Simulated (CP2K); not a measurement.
Two runs for the C K edge of methylsilane. Run A: CP2K XAS_TDP, all-electron GAPW, PBEh(45%), aug-pc-1, TDA, no relativity. Run B differs in one setting.

First lines with a strength over 0.0015. A:

```csv
atom,energy (eV),states,"strength, one atom"
C1 (bonded to Si and 3 H),283.96,3,0.0605
,284.49,1,0.0063
,285.22,2,0.0070
,285.43,2,0.0017
,285.72,1,0.0104
```

B:

```csv
atom,energy (eV),states,"strength, one atom"
C1 (bonded to Si and 3 H),285.94,2,0.0515
,286.09,1,0.0215
,286.62,1,0.0067
,287.33,2,0.0063
,287.59,2,0.0020
```

Question: Which was it: scalar relativity switched on, GW2X switched on, the basis, the functional?

The functional (functional from PBEh(45%) to BHandHLYP; the lines alone don't name the new value). A functional moves all lines by electronvolts and changes their spacings and strengths. Against PBEh(45%) in aug-pc-1, the leading line moves by +1.98 eV, to 285.94 eV; the strength of C1's goes from 0.0605 to 0.0515. The next line of C1 over the strength cut lies 0.15 eV higher, against 0.53.

What the underlying runs cost (CP2K, core-level spectrum, CH6Si, 8 atoms, basis aug-pc-1), all on 2 threads of Arm Neoverse V1, shared host:

| level | wall time |
| --- | --- |
| PBEh(45%), all-electron | 25 s |
| BHandHLYP, all-electron | 24 s |

[Banner, clock and machine lines of the logs are left out without a mark of their own.]

[Logs are printed without paths, hosts, clocks, repeated set-up lines and the standing remarks that a program may print on its own settings, such as how far it seeks lower states.]

[Hosts, paths, dates, database ids (printed as entryN), source tags and the programs' standing remarks are cut or masked in the printed files.]
